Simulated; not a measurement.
# Thickness series of a Pt/BeO/Rh junction, part 3 of 3

Wanted: T(E), the conductance and its decay constant for Pt/BeO/Rh. The lower electrode is Pt fcc(111), the upper one Rh fcc(111); the barrier is BeO wurtzite(0001) (whole bilayers). In the first transport cell, after relaxation, the nearest pair of electrode and barrier is Pt–O at 2.21 Å, along the normal, at the lower face and Rh–Be at 2.49 Å, along the normal, at the upper one. All share a net of side 2.807 Å, which strains the lower electrode by +0.0 %, the upper one by +3.6 % and the barrier by +3.6 %, against typed lattice constants near PBE's. The first steps treat the bulk electrodes alone.

PBE DFT, plane waves, PAW files (the session's first sound run).

So far, transmission at the Fermi level (a spin, zone mean): step 5 (transmission over a wide range of energy) 3.0e-4; step 6 (conductance, atomic planes in the barrier 4, gap between the electrodes 7.3 Å) 0.0290; step 7 (conductance on a fine mesh, 24 atoms) 2.5e-4. Also channels of the lower lead: step 5 1.83; step 7 1.78.

**11. A repeat with changed settings, 24 atoms**

This step: PBE DFT, plane waves, PAW files; ballistic transmission by layer matching between semi-infinite leads; changed: output.transmission.kpoints = null, output.transmission.kmesh = [8, 8, 1].

System of this step: Pt/BeO/Rh. The cell holds 24 atoms: 8 Pt, 4 O, 4 Be and 8 Rh. Its edges and angles: a = 2.807 Å, b = 2.807 Å, c = 56.880 Å, α = 90.0°, β = 90.0°, γ = 120.0°. Regions: left electrode, 8 atoms (8 Pt); barrier, 8 atoms (4 O and 4 Be); right electrode, 8 atoms (8 Rh). Vacuum lies along c.

The setting was drawn as a possible misstep, on purpose. Where the input is shown as a difference, that is against the step before, not the twin.

Input file input.yaml:

```yaml
crystal:
  lattice:
    - [2.807, 0.0, 0.0]
    - [-1.4035, 2.4309333084, 0.0]
    - [0.0, 0.0, 56.8796862853]
  atoms:
    - { symbol: Pt, position: [0.66666667, 0.33333333, 0.1230667828] }
    - { symbol: Pt, position: [0.0, 0.0, 0.1634034617] }
    - { symbol: Pt, position: [0.33333333, 0.66666667, 0.2037401405] }
    - { symbol: Pt, position: [0.66666667, 0.33333333, 0.2440768194] }
    - { symbol: Pt, position: [0.0, 0.0, 0.2844134982] }
    - { symbol: Pt, position: [0.33333333, 0.66666667, 0.3247501771] }
    - { symbol: Pt, position: [0.66666667, 0.33333333, 0.3650868559] }
    - { symbol: Pt, position: [0.0, 0.0, 0.4054918671] }
    - { symbol: O, position: [0.0, 0.0, 0.4443593926] }
    - { symbol: Be, position: [0.33333333, 0.66666667, 0.4518846834] }
    - { symbol: O, position: [0.33333333, 0.66666667, 0.4817934029] }
    - { symbol: Be, position: [0.0, 0.0, 0.4901998709] }
    - { symbol: O, position: [0.0, 0.0, 0.5199256317] }
    - { symbol: Be, position: [0.33333333, 0.66666667, 0.5283383542] }
    - { symbol: O, position: [0.33333333, 0.66666667, 0.5581808012] }
    - { symbol: Be, position: [0.0, 0.0, 0.5664208577] }
    - { symbol: Rh, position: [0.0, 0.0, 0.6101338283] }
    - { symbol: Rh, position: [0.33333333, 0.66666667, 0.6479411218] }
    - { symbol: Rh, position: [0.66666667, 0.33333333, 0.686106471] }
    - { symbol: Rh, position: [0.0, 0.0, 0.7242718202] }
    - { symbol: Rh, position: [0.33333333, 0.66666667, 0.7624371695] }
    - { symbol: Rh, position: [0.66666667, 0.33333333, 0.8006025187] }
    - { symbol: Rh, position: [0.0, 0.0, 0.8387678679] }
    - { symbol: Rh, position: [0.33333333, 0.66666667, 0.8769332172] }
kpoints:
  mp_grid: { grid: [12, 12, 1] }
scf:
  occupations: { method: fermi_dirac, width: 0.1 }
  max_iter: 150
hamiltonian:
  xc: pbe
output:
  transmission:
    kmesh: [8, 8, 1]
    e_range: [-2, 3]
    de: 0.1
    leads: [[3, 4], [20, 21]]
  dos: { projected: true, e_range: [-6, 5], de: 0.05 }
  write_potential: true
  write_density: true
  volumetric_format: npy
```

Run with:

```
> dft run input.yaml --threads 4 --pin off --max-ram 10240MiB --backend cpu --events-out ev --progress --plain --runs-dir out
```

Wall time 0.02 s (4 threads of Arm Neoverse V2, shared host); peak memory 0.022 GiB.

The input was rejected at the start.

The program's message: “Error: YAML parse error: error: line 40 column 5: invalid length 3, expected a tuple of size 2”

The change that led to it: output.transmission.kmesh = [8, 8, 1].

**12. The same cell, other settings, 20 atoms**

This step: PBE DFT, plane waves, PAW files; ballistic transmission by layer matching between semi-infinite leads; changed: output.transmission.leads = null, output.transmission.e_range = [-1, 1], output.transmission.de = 0.035.

System of this step: Pt/BeO/Rh. The cell holds 20 atoms: 8 Pt, 2 O, 2 Be and 8 Rh. Its edges and angles: a = 2.807 Å, b = 2.807 Å, c = 52.535 Å, α = 90.0°, β = 90.0°, γ = 120.0°. Regions: left electrode, 8 atoms (8 Pt); barrier, 4 atoms (2 O and 2 Be); right electrode, 8 atoms (8 Rh). Vacuum lies along c.

This run repeats an earlier one, its twin (the conductance run, 4 atomic planes between the electrodes), with three settings changed (output.transmission.e_range, output.transmission.de, output.transmission.leads; files written aside). It is meant to test what the energy window and step decide and whether the program finds a usable lead, or takes the one named. Where the input is shown as a difference, that is against the step before, not the twin.

Input file input.yaml:

```yaml
crystal:
  lattice:
    - [2.807, 0.0, 0.0]
    - [-1.4035, 2.4309333084, 0.0]
    - [0.0, 0.0, 52.5347950309]
  atoms:
    - { symbol: Pt, position: [0.66666667, 0.33333333, 0.1332450235] }
    - { symbol: Pt, position: [0.0, 0.0, 0.1769177482] }
    - { symbol: Pt, position: [0.33333333, 0.66666667, 0.2205904729] }
    - { symbol: Pt, position: [0.66666667, 0.33333333, 0.2642631975] }
    - { symbol: Pt, position: [0.0, 0.0, 0.3079359222] }
    - { symbol: Pt, position: [0.33333333, 0.66666667, 0.3516086469] }
    - { symbol: Pt, position: [0.66666667, 0.33333333, 0.3952813715] }
    - { symbol: Pt, position: [0.0, 0.0, 0.4390280799] }
    - { symbol: O, position: [0.0, 0.0, 0.4811101449] }
    - { symbol: Be, position: [0.33333333, 0.66666667, 0.489257815] }
    - { symbol: O, position: [0.33333333, 0.66666667, 0.5216401357] }
    - { symbol: Be, position: [0.0, 0.0, 0.5305616863] }
    - { symbol: Rh, position: [0.0, 0.0, 0.5778899389] }
    - { symbol: Rh, position: [0.33333333, 0.66666667, 0.6188240853] }
    - { symbol: Rh, position: [0.66666667, 0.33333333, 0.6601459005] }
    - { symbol: Rh, position: [0.0, 0.0, 0.7014677157] }
    - { symbol: Rh, position: [0.33333333, 0.66666667, 0.7427895309] }
    - { symbol: Rh, position: [0.66666667, 0.33333333, 0.7841113461] }
    - { symbol: Rh, position: [0.0, 0.0, 0.8254331613] }
    - { symbol: Rh, position: [0.33333333, 0.66666667, 0.8667549765] }
kpoints:
  mp_grid: { grid: [12, 12, 1] }
scf:
  occupations: { method: fermi_dirac, width: 0.1 }
  max_iter: 150
hamiltonian:
  xc: pbe
output:
  transmission: { kmesh: [36, 36], e_range: [-1, 1], de: 0.035 }
```

Run time: 12 min. Hardware: 4 threads; peak memory 1.9 GiB.

This number moved little. The conductance is 3.3e13 S/m² against 3.3e13 S/m² in the twin: no change within 1 %, at 4.3 times the CPU time.

The two runs compared:

```csv
quantity,this run,sound run,difference
"transmission at the Fermi level (a spin, zone mean)",0.030074,0.029048,0.00103
channels of the lower lead,1.6667,1.7770,-0.110
channels of the upper lead,1.8333,1.8056,0.0278
ballistic conductance of the lower lead (S/m²),1.947e15,1.947e15,1.0e11
ballistic conductance of the upper lead (S/m²),2.068e15,2.068e15,1.0e11
junction conductance (S/m²),3.286e13,3.279e13,6.9e10
resistance-area product beyond the leads (Ω um²),0.029938,0.030002,-6.4e-5
```

One result that differs is the channels of the lower lead, 1.67 against 1.78.

**13. Outcome**

| Item | Value |
| --- | --- |
| 1/G at 7.3 Å gap | 0.0305 Ω um² |
| 1/G at 16.0 Å gap | 299 Ω um² |
| decay constant β | 1.06 Å⁻¹ |

**Reading.** A fit of ln G against d gives β = 1.1 Å⁻¹, and step by step the slopes are 1.09 and 1.03 Å⁻¹. They agree within a fifth, so G falls as one exponential, by a factor of ten every 2.2 Å. At the Fermi level the layers of the barrier in the wide-window run (8 planes) hold from 1.3e-4 to 0.070 states an eV and atom. A semilocal functional narrows gaps, which tends to make the decay too slow. The program's largest error estimate on these conductances is 42 %, from the leads' potential steps, in the run that gave 2.9e11 S/m². No spin-orbit coupling, phonons, disorder or image charges enter; the interfaces are ordered, one cell wide and lattice-matched by strain. Semilocal gaps are too small, which can bring a band edge of the barrier nearer to the Fermi level than it is.

[Logs are printed without paths, hosts, clocks, repeated set-up lines and the standing remarks that a program may print on its own settings, such as how far it seeks lower states.]

[Hosts, paths, dates, database ids (printed as entryN), source tags and the programs' standing remarks are cut or masked in the printed files.]
